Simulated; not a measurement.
# Magnetic starts on YPdO2 in the infinite layer structure

Aim: find out whether YPdO2 in the infinite layer structure keeps magnetic moments.

Calculated with an electronic-structure code; PBEsol with U = 2.2 eV on Pd d, ortho-atomic projectors; plane waves, U on orthogonalised atomic orbitals unless named otherwise, collinear spin, no spin–orbit coupling.

## Step 1: Set-up

It takes space group P4/mmm (No. 123, tetragonal). Conventional cell: a = 4.127 Å, b = 4.127 Å, c = 3.096 Å, α = 90.00°, β = 90.00°, γ = 90.00°. Nearest to Y lie 8 O at 2.58 Å. Nearest to Pd lie 4 O at 2.06 Å. Nearest to O lie 2 Pd at 2.06 Å and 4 Y at 2.58 Å. infinite layer prototype, lattice guessed from radii. Farther neighbours and most contacts between anions are not listed.

As a file:

```cif
data_structure
_symmetry_space_group_name_H-M 'P4/mmm'
_symmetry_Int_Tables_number 123
_cell_length_a 4.1267
_cell_length_b 4.1267
_cell_length_c 3.0960
_cell_angle_alpha 90.000
_cell_angle_beta 90.000
_cell_angle_gamma 90.000
_cell_volume 52.73
loop_
_atom_site_label
_atom_site_type_symbol
_atom_site_symmetry_multiplicity
_atom_site_Wyckoff_symbol
_atom_site_fract_x
_atom_site_fract_y
_atom_site_fract_z
_atom_site_occupancy
Y1 Y 1 d 0.50000 0.50000 0.50000 1
Pd1 Pd 1 a 0.00000 0.00000 0.00000 1
O1 O 2 f 0.50000 0.00000 0.00000 1
```

This cell was built for the study (infinite layer prototype, lattice guessed from radii), not taken from an experiment; the compound need not form in this structure.

The cell was relaxed beforehand under PBE with U = 2.3 eV on Pd d, ortho-atomic projectors, from parallel moments.

## Step 2: Which atoms carry moments

One run in the crystal's own cell, under PBEsol with U = 2.2 eV on Pd d, ortho-atomic projectors, shows which elements keep a moment. Transition or f elements with 0.3 μB or more enter the spin model; moments induced on other atoms do not.

File input.yaml:

```yaml
crystal:
  lattice:
    - [4.126748644, 0.0, 0.0]
    - [0.0, 4.126748644, 0.0]
    - [0.0, 0.0, 3.09603404]
  atoms:
    - { symbol: "Y", position: [0.5, 0.5, 0.5] }
    - { symbol: Pd, position: [0.0, 0.0, 0.0], spin: 1.0 }
    - { symbol: O, position: [0.5, 0.0, 0.0] }
    - { symbol: O, position: [0.0, 0.5, 0.0] }
magnetization:
  spin_polarized: true
kpoints:
  mp_grid: { grid: [6, 6, 8] }
hamiltonian:
  xc: pbesol
  hubbard:
    sites: [{ species: Pd, l: d, u_eff: 2.2 }]
    projectors: ortho-atomic
scf:
  occupations: { method: fermi_dirac, width: 0.05 }
output:
  eigenvalues: true
```

The run is started by

```
> dft run input.yaml --threads 4 --pin off --max-ram 8192MiB --backend cpu --events-out ev --progress --plain --runs-dir out
```

Numbers of over 12 decimals in the logs are rounded to 6 here.

The log of the run:

```text
Engine: dft, aarch64-unknown-linux-gnu
Pseudopotentials: kind: paw
Pseudopotential: Y, paw, valence charge 11, recommended cutoff 420 eV (normal), Y.paw
Pseudopotential: Pd, paw, valence charge 18, recommended cutoff 420 eV (normal), Pd.paw
Pseudopotential: O, paw, valence charge 6, recommended cutoff 420 eV (normal), O.paw
Functional definition: PBEsol
  exchange = pbesol_x
  correlation = pbesol_c
Crystal: 4 atoms, lattice volume = 52.726 Å³
Basis set: ecut = 420 eV, 1027 PW (Γ)
Bands: 26, of which v1, the nominal top of the filled ones, is band 21 counted from 1 (20 counted from 0)
Symmetry: 16 space group operations
Space group: P4/mmm (ITA 123), of the structure as read, at distance tolerance 3.7e-5 Å
Magnetic group: BNS 123.339 (UNI 999), of the structure as read, at distance tolerance 3.7e-5 Å
k-points: 50 of 288
Non-local potential: Y, projectors of the file, l = 0: 3, l = 1: 2, l = 2: 2, l = 3: 1
Non-local potential: Pd, projectors of the file, l = 0: 2, l = 1: 2, l = 2: 2, l = 3: 1
Non-local potential: O, projectors of the file, l = 0: 2, l = 1: 2, l = 2: 1
PAW form: soft (Blöchl's): semilocal exchange-correlation on the pseudo side does not see the compensation charge
PAW frozen core: Y, regenerated for the run's functional, and the local potential with it (the file was generated under x = pbe(κ = 0.804, μ = 0.219515), c = pbe(β = 0.066725))
PAW frozen core: Pd, regenerated for the run's functional, and the local potential with it (the file was generated under x = pbe(κ = 0.804, μ = 0.219515), c = pbe(β = 0.066725))
PAW frozen core: O, regenerated for the run's functional, and the local potential with it (the file was generated under x = pbe(κ = 0.804, μ = 0.219515), c = pbe(β = 0.066725))
PAW one-centre angular grid: Y, 590 points (default); XC on 64 Gauss nodes
PAW one-centre angular grid: Pd, 590 points (default); XC on 64 Gauss nodes
PAW one-centre angular grid: O, 110 points (default); XC on 64 Gauss nodes
Initial density: superposition of atomic densities (chi_scale 0.1, normalization cell, long waves kept (reshape's long-wave potential 0.00 eV rms))
Starting moments: Σ|m| = 1 μB on 1 of 4 sites
Initial wavefunctions: pseudopotential atomic-orbital guess
Functional: x = pbesol(κ = 0.804, μ = 0.123457), c = pbesol(β = 0.046)
SCF iter   1: F=—  HF=-11827.905617 eV  |F-HF|=—  |Δ(HF+E_count)|=         —  Δρ=1.05e-1 (↑1.05e-1 ↓7.39e-2)  dr2=2.78e1  dr2_m=2.55e-1  M=0.329 μB ∫|m|=0.540 μB  β_m=0.30  ethr=3.10e-3  ⟨swp⟩=5.4  Hψ=9489  notcnv=0
preconditioner: auto → Kerker (q_TF=auto, 2.616 Å⁻¹)  [metal: Δε(μ)=0.016 eV  Ē_g=12.187 eV  σ=0.050 eV  W_gap=0.08  n_scr=18 (ndim 8)  ℏωp=28.5 eV  f_vac=0.000  D(μ)=2.17/eV (n_scr^D=18)]
[...]
iter 15 did not close the SCF: its close was put off for a magnetic moment that had not settled (scf_convergence_deferred on its scf_iter line)
SCF iter  15: F=-11824.914633 eV  HF=-11824.914633 eV  |F-HF|=3.53e-10  |Δ(HF+E_count)|=   3.61e-9  Δρ=7.08e-7 (↑6.63e-7 ↓7.08e-7)  dr2=6.33e-11  dr2_m=2.17e-10  M=-0.000 μB ∫|m|=0.000 μB  β_m=0.96  ethr=3.07e-12  ⟨swp⟩=1.0  Hψ=7617  notcnv=0
SCF iter  16: F=-11824.914633 eV  HF=-11824.914633 eV  |F-HF|=6.00e-11  |Δ(HF+E_count)|=  9.44e-10  Δρ=2.69e-7 (↑2.69e-7 ↓2.46e-7)  dr2=1.09e-11  dr2_m=2.94e-11  M=-0.000 μB ∫|m|=0.000 μB  ethr=1.00e-12  ⟨swp⟩=1.0  Hψ=7142  notcnv=0
SCF 1 converged in 16 iterations: F = -11824.914633 eV  dr2 = 1.09e-11
[...]
WARN: the starting moments were not kept: the SCF closed with an absolute magnetisation of 2.1e-5 μB, where they sum to 1 μB in size (1 site). That is at most 0.1 of that sum. Measured as dr2_m measures the in/out step, that magnetisation stands 1.0e-10 eV from none, at or under the dr2_threshold of 1.0e-7 eV: it is no larger than a step whose dr2_m would equal this threshold. The system may hold no moment; this SCF  [...]
SCF converged after 16 iterations
Magnetization: -0.0000 μB (20.5000 up, 20.5000 down)
Absolute magnetization: 0.0000 μB (∫|ρ↑−ρ↓|, with the PAW one-centre terms)
Spin contamination: 0.0000 ħ² per cell (⟨S²⟩ above its minimum at these occupations)
Per-site moments (μB) at R_I (Å): [(-8.28690293097245e-6, 1.064048), (4.206140627260532e-7, 0.851142), (7.848768205049631e-7, 0.851142), (7.848768199335042e-7, 0.851142)]
Free energy (F): -11824.914633 eV
Harris-Foulkes:  -11824.914633 eV  (|F-HF|=6.00e-11)
Internal energy: -11824.908240 eV  (E = F + TS)
E sigma→0 (E₀):  -11824.911436 eV
Entropy (-TS):   -0.006392 eV (-1.598 meV/atom)
Fermi energy:    14.544550 eV
--- Per-component energies (eV) ---
  E_band       = -273.156698
  E_kinetic    = 1165.950100
  E_local      = -3400.607809  (includes V_loc(G=0)·N_el)
  E_nonlocal   = 369.005677
  E_hartree    = 1326.466784
  E_xc         = -485.185935
  E_vxc        = -596.533842  (∫ρ·V_xc dr)
  E_hubbard    = 0.786966  (on-site DFT+U / exact-exchange correction)
  E_vhub       = -8.359272  (the Hubbard potential's part of the band-sum identity)
  E_paw        = -6762.950897  (= ΣΔE_a)
  E_vpaw       = -455.550235  (= ΣTr[D̂ρ^β])
  E_aug_tail   = 0.004980  (compensation charges beyond the density's cutoff)
  E_ewald      = -4038.899979
  E_core_change = 0.521873  (= ΣΔE_core)
  E_smearing   = -0.006392  (= −TS)
  E_closure    = -0.000000  (closes the sum)
  Σ components = -11824.914633   (vs F -11824.914633, Δ=0.00e0)
--- Band table (eV; the first three rows and the last of 100) ---
  k-point 0 ↑: bands = [... 17 lower, 11.1950, 11.2364, 11.2364, 12.6956, 13.5465, 15.4173, 16.9985, 17.5029, ... 1 higher]
  k-point 1 ↑: bands = [... 17 lower, 10.8935, 11.1251, 11.1251, 12.7079, 14.1634, 15.7709, 17.4825, 17.4935, ... 1 higher]
  k-point 2 ↑: bands = [... 17 lower, 10.8647, 10.8647, 11.4862, 12.7313, 15.7709, 16.6881, 17.4268, 18.4925, ... 1 higher]
  k-point 49 ↓: bands = [... 17 lower, 12.6551, 13.0913, 13.7547, 13.9213, 16.2399, 16.2399, 17.3341, 17.9855, ... 1 higher]
Occupation matrices written to <dir>
```

The job ended after 3.4 s (4 threads of Arm Neoverse V2, shared host; peak memory 0.43 GiB).

Reading the cycles: dr2 is the Hartree energy of the density residual (eV), the measure of convergence; HF is the Harris–Foulkes estimate of the energy, which meets the free energy F at convergence.

No atom keeps a moment above 0.05 μB.

The run ends non-magnetic; no element reaches 0.3 μB.

## Step 3: Parallel start

The parallel start is run again with a narrower occupation width, which is kinder to small moments.

Edit input.yaml of step 2 so:

```diff
@@ -20,3 +20,3 @@
 scf:
-  occupations: { method: fermi_dirac, width: 0.05 }
+  occupations: { method: fermi_dirac, width: 0.04 }
 output:
```

The log of the run:

```text
[...]
Crystal: 4 atoms, lattice volume = 52.726 Å³
Basis set: ecut = 420 eV, 1027 PW (Γ)
Bands: 26, of which v1, the nominal top of the filled ones, is band 21 counted from 1 (20 counted from 0)
[... 1 set-up line left out ...]
[...]
k-points: 50 of 288
[...]
Starting moments: Σ|m| = 1 μB on 1 of 4 sites
[...]
SCF iter   1: F=—  HF=-11827.902441 eV  |F-HF|=—  |Δ(HF+E_count)|=         —  Δρ=1.05e-1 (↑1.05e-1 ↓7.38e-2)  dr2=2.78e1  dr2_m=2.57e-1  M=0.326 μB ∫|m|=0.539 μB  β_m=0.30  ethr=3.10e-3  ⟨swp⟩=5.4  Hψ=9537  notcnv=0
[...]
SCF iter  16: F=-11824.913495 eV  HF=-11824.913495 eV  |F-HF|=5.82e-11  |Δ(HF+E_count)|=  6.98e-10  Δρ=2.52e-7 (↑2.52e-7 ↓2.35e-7)  dr2=6.20e-12  dr2_m=2.67e-11  M=-0.000 μB ∫|m|=0.000 μB  ethr=1.00e-12  ⟨swp⟩=1.0  Hψ=7134  notcnv=0
SCF 1 converged in 16 iterations: F = -11824.913495 eV  dr2 = 6.20e-12
[...]
SCF converged after 16 iterations
Magnetization: -0.0000 μB (20.5000 up, 20.5000 down)
Absolute magnetization: 0.0000 μB (∫|ρ↑−ρ↓|, with the PAW one-centre terms)
[...]
Per-site moments (μB) at R_I (Å): [(-7.629066919674544e-6, 1.064048), (3.214047000294285e-7, 0.851142), (8.264412921503643e-7, 0.851142), (8.264412920795019e-7, 0.851142)]
Free energy (F): -11824.913495 eV
[...]
Internal energy: -11824.909490 eV  (E = F + TS)
E sigma→0 (E₀):  -11824.911492 eV
Entropy (-TS):   -0.004005 eV (-1.001 meV/atom)
Fermi energy:    14.544359 eV
[...]
--- Band table (eV; the first three rows and the last of 100) ---
  k-point 0 ↑: bands = [... 17 lower, 11.1951, 11.2363, 11.2363, 12.6957, 13.5472, 15.4173, 16.9985, 17.5031, ... 1 higher]
  k-point 1 ↑: bands = [... 17 lower, 10.8934, 11.1250, 11.1250, 12.7080, 14.1640, 15.7709, 17.4826, 17.4935, ... 1 higher]
  k-point 2 ↑: bands = [... 17 lower, 10.8648, 10.8648, 11.4860, 12.7314, 15.7713, 16.6883, 17.4268, 18.4926, ... 1 higher]
  k-point 49 ↓: bands = [... 17 lower, 12.6551, 13.0916, 13.7545, 13.9211, 16.2404, 16.2404, 17.3343, 17.9856, ... 1 higher]
Occupation matrices written to <dir>
```

It took 2.9 s on 4 threads; peak memory 0.43 GiB; 11 s of CPU time.

No atom keeps a moment above 0.05 μB.

The run ends non-magnetic.

## Step 4: Compensated q=(0,1/2,0) +− start

Some crystals lose a parallel moment but keep an opposed one, so this pattern is tried.

input.yaml, the sections that differ from step 3:

```yaml
crystal:
  lattice:
    - [4.126748644, 0.0, 0.0]
    - [0.0, 8.253497288, 0.0]
    - [0.0, 0.0, 3.09603404]
  atoms:
    - { symbol: "Y", position: [0.5, 0.25, 0.5] }
    - { symbol: "Y", position: [0.5, 0.75, 0.5] }
    - { symbol: Pd, position: [0.0, 0.0, 0.0], spin: 1.0 }
    - { symbol: Pd, position: [0.0, 0.5, 0.0], spin: -1.0 }
    - { symbol: O, position: [0.5, 0.0, 0.0] }
    - { symbol: O, position: [0.5, 0.5, 0.0] }
    - { symbol: O, position: [0.0, 0.25, 0.0] }
    - { symbol: O, position: [0.0, 0.75, 0.0] }
kpoints:
  mp_grid: { grid: [6, 3, 8] }
output:
  eigenvalues: true
  write_density: true
  write_potential: true
  elf: true
  volumetric_format: npy
# magnetization, hamiltonian, scf: as in step 3
```

The log of the run:

```text
[...]
Crystal: 8 atoms, lattice volume = 105.451 Å³
Basis set: ecut = 420 eV, 2061 PW (Γ)
Bands: 51, of which v1, the nominal top of the filled ones, is band 41 counted from 1 (40 counted from 0)
Symmetry: 8 space group operations
[...]
k-points: 40 of 144
[...]
Starting moments: Σ|m| = 2 μB on 2 of 8 sites
[...]
k-point 1 ↑: bands = [... 37 lower, 11.1250, 12.4577, 12.7080, 13.0077, 13.9972, 14.1640, 15.0036, 15.7709, ... 6 higher]
  k-point 2 ↑: bands = [... 37 lower, 11.4860, 12.3397, 12.7060, 12.7314, 14.1596, 15.7713, 16.4869, 16.6883, ... 6 higher]
  k-point 39 ↓: bands = [... 37 lower, 12.8911, 13.2181, 13.6536, 14.6760, 15.4938, 15.9763, 16.2341, 16.8734, ... 6 higher]
Occupation matrices written to <dir>
[key lines of the parts left out:]
SCF converged after 16 iterations
Magnetization: 0.0000 μB (41.0000 up, 41.0000 down)
Free energy (F): -23649.826989 eV
Fermi energy:    14.544360 eV
```

Wall time 5.7 s (4 threads); peak memory 0.69 GiB; 22 s of CPU time.

No atom keeps a moment above 0.05 μB.

The run ends non-magnetic.

## Step 5: Compensated q=(1/2,1/2,0) +− start

Some crystals lose a parallel moment but keep an opposed one, so this pattern is tried.

This run holds the same structure in another cell (a 4.127 → 8.253 Å, b 8.253 → 5.836 Å, γ 90.0 → 45.0°).

input.yaml, the sections that differ from step 4:

```yaml
crystal:
  lattice:
    - [8.253497288, 0.0, 0.0]
    - [4.126748644, 4.126748644, 0.0]
    - [0.0, 0.0, 3.09603404]
  atoms:
    - { symbol: "Y", position: [0.0, 0.5, 0.5] }
    - { symbol: "Y", position: [0.5, 0.5, 0.5] }
    - { symbol: Pd, position: [0.0, 0.0, 0.0], spin: 1.0 }
    - { symbol: Pd, position: [0.5, 0.0, 0.0], spin: -1.0 }
    - { symbol: O, position: [0.25, 0.0, 0.0] }
    - { symbol: O, position: [0.75, 0.0, 0.0] }
    - { symbol: O, position: [0.75, 0.5, 0.0] }
    - { symbol: O, position: [0.25, 0.5, 0.0] }
kpoints:
  mp_grid: { grid: [6, 6, 8] }
output:
  eigenvalues: true
# magnetization, hamiltonian, scf: as in step 4
```

The log of the run:

```text
[...]
Crystal: 8 atoms, lattice volume = 105.451 Å³
Basis set: ecut = 420 eV, 2047 PW (Γ)
Bands: 51, of which v1, the nominal top of the filled ones, is band 41 counted from 1 (40 counted from 0)
[... 1 set-up line left out ...]
[...]
k-points: 50 of 288
[...]
Starting moments: Σ|m| = 2 μB on 2 of 8 sites
[...]
k-point 1 ↑: bands = [... 37 lower, 12.5249, 12.7543, 12.9889, 12.9889, 14.1121, 15.7839, 15.9464, 17.3542, ... 6 higher]
  k-point 2 ↑: bands = [... 37 lower, 12.7779, 12.8240, 12.8519, 12.8519, 15.7329, 16.6655, 16.6867, 17.0334, ... 6 higher]
  k-point 49 ↓: bands = [... 37 lower, 12.1566, 13.4513, 13.4514, 15.3530, 15.3531, 16.1554, 16.1554, 17.5076, ... 6 higher]
Occupation matrices written to <dir>
[key lines of the parts left out:]
SCF converged after 17 iterations
Magnetization: 0.0000 μB (41.0000 up, 41.0000 down)
Free energy (F): -23649.818244 eV
Fermi energy:    14.456355 eV
```

Elapsed: 38 s, on 4 threads; peak memory 1.7 GiB.

No atom keeps a moment above 0.05 μB.

The run ends non-magnetic.

## Step 6: Summary of results

```json
{
 "start “parallel +”": "non-magnetic",
 "start “compensated q=(0,1/2,0) +−”": "non-magnetic",
 "start “compensated q=(1/2,1/2,0) +−”": "non-magnetic"
}
```

In words: YPdO2 in the infinite layer structure keeps no moment at this level from any start that finished. The cell was built from a prototype and relaxed; a distortion that needs a larger cell, or another structure that the compound may prefer, is not captured.

[Logs and program files are shortened in this print: banners, set-up blocks, solver, clock and traceback lines can be left out without a mark of their own.]

[Logs are printed without paths, hosts, clocks, repeated set-up lines and the standing remarks that a program may print on its own settings, such as how far it seeks lower states.]

[Hosts, paths, dates, database ids (printed as entryN), source tags and the programs' standing remarks are cut or masked in the printed files.]

[Where a cell is said to come from a database of computed structures, the database is the Materials Project.]
